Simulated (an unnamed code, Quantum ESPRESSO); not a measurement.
# Al(111), 5 layers, one monolayer of Si on hcp sites: vacuum level and surface dipole, part 2 of 6

How much energy does it take to lift an electron out of Al(111), 5 layers, one monolayer of Si on hcp sites, and how far do the settings matter?

Quantum ESPRESSO 7.5; plane-wave DFT, PBE, GBRV ultrasoft pseudopotentials; geometry and cross-check by the unnamed code with PAW datasets.

So far. Step 2 (Relaxation with the unnamed code): The relaxation lowers the energy by 138 meV an atom. Held were the atoms numbered 1, 2 and 3; the forces quoted are those on the free ones.

## (3) SCF with pw.x

The two faces differ, so the slab has a dipole. tefield with eamp = 0 and dipfield cancel the false field of the periodic images; the ramp (emaxpos, eopreg) must lie in the vacuum. pw.x drops all symmetry for this, which costs k-points.

Level of this step: plane-wave DFT, PBE, GBRV ultrasoft pseudopotentials (Quantum ESPRESSO 7.5).

File scf.in:

```
&control
  prefix = 'scf'
  outdir = './out'
  pseudo_dir = './pseudo'
  calculation = 'scf'
  tprnfor = .true.
  tefield = .true.
  dipfield = .true.
/
&system
  ibrav = 0
  nat = 6
  ntyp = 2
  ecutwfc = 40
  ecutrho = 200
  occupations = 'smearing'
  smearing = 'mv'
  degauss = 0.02
  edir = 3
  emaxpos = 0.97
  eopreg = 0.04
  eamp = 0.0
/
&electrons
  conv_thr = 1e-07
  mixing_beta = 0.4
  electron_maxstep = 120
  mixing_mode = 'local-TF'
/
ATOMIC_SPECIES
  Al  26.9815  al_pbe_v1.uspp.F.UPF
  Si  28.0850  si_pbe_v1.uspp.F.UPF
CELL_PARAMETERS angstrom
  2.86378246382125 0.00000000000000 0.00000000000000
  1.43189123191063 2.48010836458159 0.00000000000000
  0.00000000000000 0.00000000000000 28.35307436090000
ATOMIC_POSITIONS crystal
  Al  0.666666666667 0.666666666667 0.292737214100
  Al  -0.000000000000 -0.000000000000 0.375206880700
  Al  0.333333333333 0.333333333333 0.457676547400
  Al  0.666666666667 0.666666666667 0.539317383477
  Al  -0.000000000000 -0.000000000000 0.621932958102
  Si  0.666666666667 0.666666666667 0.699308254905
K_POINTS automatic
  12 12 1 0 0 0
```

The run is started by

```console
OMP_NUM_THREADS=1 mpirun -n 2 pw.x -nk 2 -in scf.in > scf.out
```

Log:

```text
Program PWSCF v.7.5 starts
[citation notice left out]

     Parallel version (MPI & OpenMP), running on       2 processor cores
     Number of MPI processes:                 2
     Threads/MPI process:                     1

     MPI processes distributed on     1 nodes
[...]
Current dimensions of program PWSCF are:
     Max number of different atomic species (ntypx) = 10
     Max number of k-points (npk) =  40000
     Max angular momentum in pseudopotentials (lmaxx) =  4
     Presently no symmetry can be used with electric field

     K-points division:     npool     =       2
     Subspace diagonalization in iterative solution of the eigenvalue problem:
     a serial algorithm will be used

     G-vector sticks info
     --------------------
     sticks:   dense  smooth     PW     G-vecs:    dense   smooth      PW
     Sum         409     313    109                64777    46307    9271

     Using Slab Decomposition

     bravais-lattice index     =            0
     lattice parameter (alat)  =       5.4118  a.u.
     unit-cell volume          =    1358.9624 (a.u.)^3
     number of atoms/cell      =            6
     number of atomic types    =            2
     number of electrons       =        19.00
     number of Kohn-Sham states=           14
     kinetic-energy cutoff     =      40.0000  Ry
     charge density cutoff     =     200.0000  Ry
     scf convergence threshold =      1.0E-07
     mixing beta               =       0.4000
     number of iterations used =            8  local-TF  mixing
     Exchange-correlation= SLA  PW   PBE  PBE
                           (   1   4   3   4   0   0   0)

     celldm(1)=   5.411765  celldm(2)=   0.000000  celldm(3)=   0.000000
     celldm(4)=   0.000000  celldm(5)=   0.000000  celldm(6)=   0.000000

     crystal axes: (cart. coord. in units of alat)
               a(1) = (   1.000000   0.000000   0.000000 )
               a(2) = (   0.500000   0.866025   0.000000 )
               a(3) = (   0.000000   0.000000   9.900568 )

     reciprocal axes: (cart. coord. in units 2 pi/alat)
               b(1) = (  1.000000 -0.577350  0.000000 )
               b(2) = (  0.000000  1.154701  0.000000 )
               b(3) = (  0.000000  0.000000  0.101004 )

     PseudoPot. # 1 for Al read from file:
     ./pseudo/al_pbe_v1.uspp.F.UPF
     Pseudo is Ultrasoft + core correction, Zval =  3.0
     Generated by new atomic code, or converted to UPF format
     Using radial grid of  893 points,  3 beta functions with:
                l(1) =   0
                l(2) =   1
                l(3) =   2
     Q(r) pseudized with  8 coefficients,  rinner =    0.900   0.900   0.900
                                                       0.900   0.900

     PseudoPot. # 2 for Si read from file:
     ./pseudo/si_pbe_v1.uspp.F.UPF
     Pseudo is Ultrasoft + core correction, Zval =  4.0
     Generated by new atomic code, or converted to UPF format
     Using radial grid of  899 points,  6 beta functions with:
                l(1) =   0
                l(2) =   0
                l(3) =   1
                l(4) =   1
                l(5) =   2
                l(6) =   2
     Q(r) pseudized with  8 coefficients,  rinner =    0.900   0.900   0.900
                                                       0.900   0.900

     atomic species   valence    mass     pseudopotential
     Al                3.00    26.98150     Al( 1.00)
     Si                4.00    28.08500     Si( 1.00)

     No symmetry found

   Cartesian axes

     site n.     atom                  positions (alat units)
         1        Al     tau(   1) = (   1.0000000   0.5773503   2.8982648  )
         2        Al     tau(   2) = (   0.0000000   0.0000000   3.7147614  )
         3        Al     tau(   3) = (   0.5000000   0.2886751   4.5312580  )
         4        Al     tau(   4) = (   1.0000000   0.5773503   5.3395487  )
         5        Al     tau(   5) = (   0.0000000   0.0000000   6.1574898  )
         6        Si     tau(   6) = (   1.0000000   0.5773503   6.9235493  )

     number of k points=    74  Marzari-Vanderbilt smearing, width (Ry)=  0.0200
                       cart. coord. in units 2pi/alat
        k(    1) = (   0.0000000   0.0000000   0.0000000), wk =   0.0138889
        k(    2) = (   0.0000000   0.0962250   0.0000000), wk =   0.0277778
        k(    3) = (   0.0000000   0.1924501   0.0000000), wk =   0.0277778
        k(    4) = (   0.0000000   0.2886751   0.0000000), wk =   0.0277778
        k(    5) = (   0.0000000   0.3849002   0.0000000), wk =   0.0277778
        k(    6) = (   0.0000000   0.4811252   0.0000000), wk =   0.0277778
        k(    7) = (   0.0000000  -0.5773503   0.0000000), wk =   0.0138889
        k(    8) = (   0.0833333  -0.0481125   0.0000000), wk =   0.0277778
        k(    9) = (   0.0833333   0.0481125   0.0000000), wk =   0.0277778
        k(   10) = (   0.0833333   0.1443376   0.0000000), wk =   0.0277778
[...]
k(   74) = (  -0.5000000  -0.2886751   0.0000000), wk =   0.0138889

     Dense  grid:    64777 G-vectors     FFT dimensions: (  25,  25, 243)

     Smooth grid:    46307 G-vectors     FFT dimensions: (  24,  24, 216)

     Initial potential from superposition of free atoms

     starting charge      18.9870, renormalised to      19.0000

     negative rho (up, down):  2.716E-04 0.000E+00

     Adding external electric field

     Computed dipole along edir(3) :
        Dipole               -0.0268 Ry au,         -0.0681 Debye
        Dipole field         -0.0002 Ry au,

        Potential amp.        0.0255 Ry
        Total length         51.4364 bohr

     Starting wfcs are   24 randomized atomic wfcs

     Self-consistent Calculation

     iteration #  1     ecut=    40.00 Ry     beta= 0.40
     Davidson diagonalization with overlap
     ethr =  1.00E-02,  avg # of iterations =  3.0

     negative rho (up, down):  1.547E-05 0.000E+00

     Adding external electric field

     Computed dipole along edir(3) :
        Dipole               -0.0256 Ry au,         -0.0651 Debye
        Dipole field         -0.0002 Ry au,

        Potential amp.        0.0244 Ry
        Total length         51.4364 bohr

     total energy              =     -43.06701442 Ry
     estimated scf accuracy    <       0.81814152 Ry

[...]
total energy              =     -43.04796621 Ry
     estimated scf accuracy    <       0.00109182 Ry

     iteration #  9     ecut=    40.00 Ry     beta= 0.40
[...]
negative rho (up, down):  3.613E-03 0.000E+00

[...]
Dipole               -0.0473 Ry au,         -0.1201 Debye
[...]
total energy              =     -43.04783024 Ry
     estimated scf accuracy    <       0.00075234 Ry

     iteration # 10     ecut=    40.00 Ry     beta= 0.40
[...]
c_bands:  1 eigenvalues not converged
     c_bands:  1 eigenvalues not converged
[...]
negative rho (up, down):  1.698E-03 0.000E+00

[...]
Dipole               -0.0455 Ry au,         -0.1156 Debye
[...]
total energy              =     -43.04788534 Ry
     estimated scf accuracy    <       0.00016445 Ry

     iteration # 11     ecut=    40.00 Ry     beta= 0.40
[...]
negative rho (up, down):  3.346E-04 0.000E+00

[...]
Dipole               -0.0405 Ry au,         -0.1031 Debye
[...]
total energy              =     -43.04788235 Ry
     estimated scf accuracy    <       0.00017853 Ry

     iteration # 12     ecut=    40.00 Ry     beta= 0.40
[...]
negative rho (up, down):  3.950E-04 0.000E+00

[...]
Dipole               -0.0388 Ry au,         -0.0986 Debye
[...]
total energy              =     -43.04788749 Ry
     estimated scf accuracy    <       0.00042832 Ry

     iteration # 13     ecut=    40.00 Ry     beta= 0.40
[...]
negative rho (up, down):  2.705E-04 0.000E+00

[...]
Dipole               -0.0372 Ry au,         -0.0946 Debye
[...]
total energy              =     -43.04788698 Ry
     estimated scf accuracy    <       0.00018604 Ry

     iteration # 14     ecut=    40.00 Ry     beta= 0.40
[...]
negative rho (up, down):  3.107E-04 0.000E+00

[...]
Dipole               -0.0362 Ry au,         -0.0919 Debye
[...]
total energy              =     -43.04788889 Ry
     estimated scf accuracy    <       0.00009659 Ry

     iteration # 15     ecut=    40.00 Ry     beta= 0.40
[...]
negative rho (up, down):  3.230E-04 0.000E+00

[...]
Dipole               -0.0354 Ry au,         -0.0899 Debye
[...]
total energy              =     -43.04788890 Ry
     estimated scf accuracy    <       0.00002564 Ry

     iteration # 16     ecut=    40.00 Ry     beta= 0.40
[...]
negative rho (up, down):  3.112E-04 0.000E+00

[...]
Dipole               -0.0353 Ry au,         -0.0897 Debye
[...]
total energy              =     -43.04788929 Ry
     estimated scf accuracy    <       0.00000013 Ry

     iteration # 17     ecut=    40.00 Ry     beta= 0.40
[...]
negative rho (up, down):  3.269E-04 0.000E+00

[...]
Dipole               -0.0357 Ry au,         -0.0908 Debye
[...]
total energy              =     -43.04788929 Ry
     estimated scf accuracy    <       0.00000104 Ry

     iteration # 18     ecut=    40.00 Ry     beta= 0.40
[...]
negative rho (up, down):  3.307E-04 0.000E+00

[...]
Dipole               -0.0357 Ry au,         -0.0907 Debye
[...]
total energy              =     -43.04788929 Ry
     estimated scf accuracy    <       0.00000080 Ry

     iteration # 19     ecut=    40.00 Ry     beta= 0.40
[...]
negative rho (up, down):  3.328E-04 0.000E+00

[...]
Dipole               -0.0338 Ry au,         -0.0860 Debye
[...]
End of self-consistent calculation

          k = 0.0000 0.0000 0.0000 (  5891 PWs)   bands (ev):

    -9.9678  -8.9827  -8.2049  -7.0329  -5.5782  -3.8443  -2.1023   0.0482
     2.2534   4.3186   5.4317   6.1701   6.2570   7.8577

          k = 0.0000 0.0962 0.0000 (  5911 PWs)   bands (ev):

    -9.8040  -8.8160  -8.0391  -6.8681  -5.4148  -3.6824  -1.9458   0.2034
     2.4053   4.4700   5.5948   6.3295   6.4175   8.0100

          k = 0.0000 0.1925 0.0000 (  5863 PWs)   bands (ev):

    -9.3138  -8.3170  -7.5425  -6.3750  -4.9260  -3.1987  -1.4779   0.6646
     2.8493   4.8816   5.6575   6.0887   6.7251   6.8811

          k = 0.0000 0.2887 0.0000 (  5837 PWs)   bands (ev):

    -8.5007  -7.4885  -6.7185  -5.5571  -4.1161  -2.4010  -0.7041   1.4015
     2.8297   3.4994   4.2102   4.8055   5.6773   6.0150

          k = 0.0000 0.3849 0.0000 (  5798 PWs)   bands (ev):

    -7.3725  -6.3360  -5.5726  -4.4209  -2.9958  -1.3168   0.2637   0.3632
     1.3293   2.0931   2.6663   3.2935   4.4716   4.9373

          k = 0.0000 0.4811 0.0000 (  5750 PWs)   bands (ev):

    -5.9515  -4.8681  -4.1154  -2.9826  -2.0218  -1.5939  -1.0393  -0.4283
     0.2953   1.0039   1.7453   2.3680   3.6594   4.3116

[...]
the Fermi energy is     1.8683 ev

!    total energy              =     -43.04788922 Ry
     estimated scf accuracy    <       0.00000009 Ry
     smearing contrib. (-TS)   =       0.00013443 Ry
     internal energy E=F+TS    =     -43.04802365 Ry

     The total energy is F=E-TS. E is the sum of the following terms:
     one-electron contribution =    -381.86194018 Ry
     hartree contribution      =     196.21726779 Ry
     xc contribution           =     -25.58130361 Ry
     ewald contribution        =     168.17794178 Ry
     electric field correction =       0.00001058 Ry

     convergence has been achieved in  19 iterations

     negative rho (up, down):  3.328E-04 0.000E+00

     Forces acting on atoms (cartesian axes, Ry/au):

     atom    1 type  1   force =     0.00000001    0.00000000    0.00088699
     atom    2 type  1   force =     0.00000000   -0.00000003    0.00340016
     atom    3 type  1   force =     0.00000002    0.00000001   -0.00425245
     atom    4 type  1   force =    -0.00000002    0.00000002    0.00053829
     atom    5 type  1   force =    -0.00000003   -0.00000001   -0.00047907
     atom    6 type  2   force =     0.00000002    0.00000001   -0.00009391

     Total force =     0.005564     Total SCF correction =     0.000586
     SCF correction compared to forces is large: reduce conv_thr to get better values

[...]
=------------------------------------------------------------------------------=
   JOB DONE.
=------------------------------------------------------------------------------=
[key lines of the parts left out:]
Dipole field         -0.0003 Ry au,
```

Read from the output:

| Property | Result |
| --- | --- |
| free energy | -585.6964 eV |
| Fermi energy | 1.868 eV |
| dipole along the normal | -0.01790 e·Å |

The run needed 19 iterations to bring the estimated error under 1e-07 Ry; the largest force on any atom, held or free, is 0.11 eV/Å.

## (4) Electrostatic potential

plot_num = 11 writes the bare and Hartree potential. It leaves out exchange and correlation, which fade slowly, so it flattens close to the surface.

File pot.in:

```
&inputpp
  prefix = 'scf'
  outdir = './out'
  filplot = 'pot.dat'
  plot_num = 11
/
```

The run is started by

```console
OMP_NUM_THREADS=1 mpirun -n 2 pp.x -in pot.in > pot.out
```

Log:

```text
[banner, memory and clock lines left out]
Program POST-PROC v.7.5 starts

          URL

     ./out/scf.save/

     IMPORTANT: XC functional enforced from input :
     Exchange-correlation= PBE
                           (   1   4   3   4   0   0   0)
     Any further DFT definition will be discarded
     Please, verify this is what you really want

     negative rho (up, down):  3.328E-04 0.000E+00

     Adding external electric field

     Computed dipole along edir(3) :
        Dipole               -0.0338 Ry au,         -0.0860 Debye
        Dipole field         -0.0003 Ry au,

        Potential amp.        0.0322 Ry
        Total length         51.4364 bohr

     Calling punch_plot, plot_num =  11

     Adding external electric field

     Computed dipole along edir(3) :
        Dipole               -0.0338 Ry au,         -0.0860 Debye
        Dipole field         -0.0003 Ry au,

        Potential amp.        0.0322 Ry
        Total length         51.4364 bohr

     Writing data to file  pot.dat
     Message from routine chdens:
     namelist plot not found or invalid, exiting
```

Read from the output:

- work function of the upper face: 4.449 eV
- slope of the potential above: 6.81e-5 eV/Å
- upper vacuum line continued to the top atoms, over the Fermi level: 4.448 eV
- work function of the lower face: 3.993 eV
- slope of the potential below: -1.44e-4 eV/Å
- lower vacuum line continued to the bottom atoms, over the Fermi level: 3.992 eV

The potential energy, planar mean oscillates, so the rows of the table below give means over windows of 2.33 Å about each position, cut where the curve ends. Its maxima inside the range that stand out by 2 % of the span (Å: eV): 9.5: -0.486, 11.8: -0.447, 14.1: -0.614, 16.5: -0.461, 18.8: -1.22. Its minima: 8.3: -14.2, 10.6: -14.2, 13.0: -14.2, 15.3: -14.2, 17.6: -14.4, 19.8: -15.3.

Electrostatic potential energy of an electron, with the sawtooth; zero at the Fermi level. The potential energy, planar mean by z; means over each step:

z (Å), potential energy, planar mean (eV) and a bar from the least value:
```
     1.17        4.0 #############################
     3.50        4.0 #############################
     5.83        3.7 ############################
     8.16       -6.5 ##
    10.48       -6.8 #
    12.82       -6.8 #
    15.14       -6.8 #
    17.48       -6.9 
    19.80       -7.1 
    22.13        4.0 #############################
    24.46        4.4 ##############################
    26.80        4.4 ##############################
```

Electrostatic potential energy in the ca plane at fractional y = 0.667, with atoms of Al and Si within 0.2 Å of it. With pseudopotentials it is smooth inside the atoms' cores, unlike the true potential.

Ten even steps from '0' (-47 eV) to '9' (4 eV), each cell a mean:
```
88899888898743578888888753468999999999999999
99999999997400268998998610047999999999999999
99999999997300158999998500037999999999999999
89999988998510268998898620048999999999999999
88899888888755688888888864578999999999999999
67888766789888899876788988899999999999999999
66888766789988899876678998999999999999999999
67888877889887889876788887889999999999999999
```
Columns run along c (16.0 Å, from fractional 0.38 to 0.94 of the cell; values clipped at the 3rd and 97th percentile), rows up along a (2.9 Å). Atoms in or near the plane, at fractional coordinates: Al at (0.54, 0.67), Si at (0.70, 0.67).

The vacuum is flat to 0.1 meV/Å, so its level is well defined. Inside the slab the curve depends on the local part of the pseudopotentials; only the vacuum level has a meaning of its own.

## (5) Macroscopic average

average.x takes the planar mean and smooths it over a window of one repeat.

File avg.in:

```
1
pot.dat
1.0
485
3
4.4186872413
```

The run is started by

```console
OMP_NUM_THREADS=1 average.x < avg.in > avg.out
```

Log:

```text
[banner, memory and clock lines left out]
Program AVERAGE v.7.5 starts

          URL

     Reading header from file  pot.dat
     Reading data from file  pot.dat
     Output written to file avg.dat

[...]
```

Numbers from this step:

* average.x's running mean inside the slab, on the run's own zero: -4.877 eV
* mean potential by an exact Fourier window inside the slab, on the run's own zero: -4.878 eV

The potential energy (planar mean) oscillates, so the rows of the table below give means over windows of 2.31 Å about each position, cut where the curve ends. Its maxima inside the range that stand out by 2 % of the span (Å: eV): 9.5: -0.533, 11.8: -0.490, 14.1: -0.644, 16.4: -0.481, 18.7: -1.18. Its minima: 8.3: -14.2, 10.6: -14.3, 13.0: -14.2, 15.3: -14.2, 17.7: -14.4, 19.9: -15.2.

Electrostatic potential energy of an electron, with the sawtooth; zero at the Fermi level; window 2.3383 Å. Potential energy against z; means over each step:

```csv
z (Å),planar mean (eV),running mean (eV)
1.16,4.00,4.03
3.46,3.99,3.99
5.77,3.70,3.20
8.08,-6.42,-5.34
10.39,-6.82,-6.76
12.70,-6.81,-6.77
15.01,-6.86,-6.83
17.32,-6.90,-6.98
19.63,-7.35,-6.90
21.94,3.77,2.69
24.25,4.45,4.44
26.56,4.44,4.42
```

Where the running mean is not flat inside, average.x's window, rounded to the grid, doesn't match the spacings there.

(Continued in part 3 of 6.)

[Logs are printed without paths, hosts, clocks, repeated set-up lines and the standing remarks that a program may print on its own settings, such as how far it seeks lower states.]

[Hosts, paths, dates, database ids (printed as entryN), source tags and the programs' standing remarks are cut or masked in the printed files.]

[Maps of the electrostatic potential energy from the unnamed code leave out the sawtooth potential of an applied field or a dipole correction, so their vacuum need not be flat; planar profiles and work functions include it.]
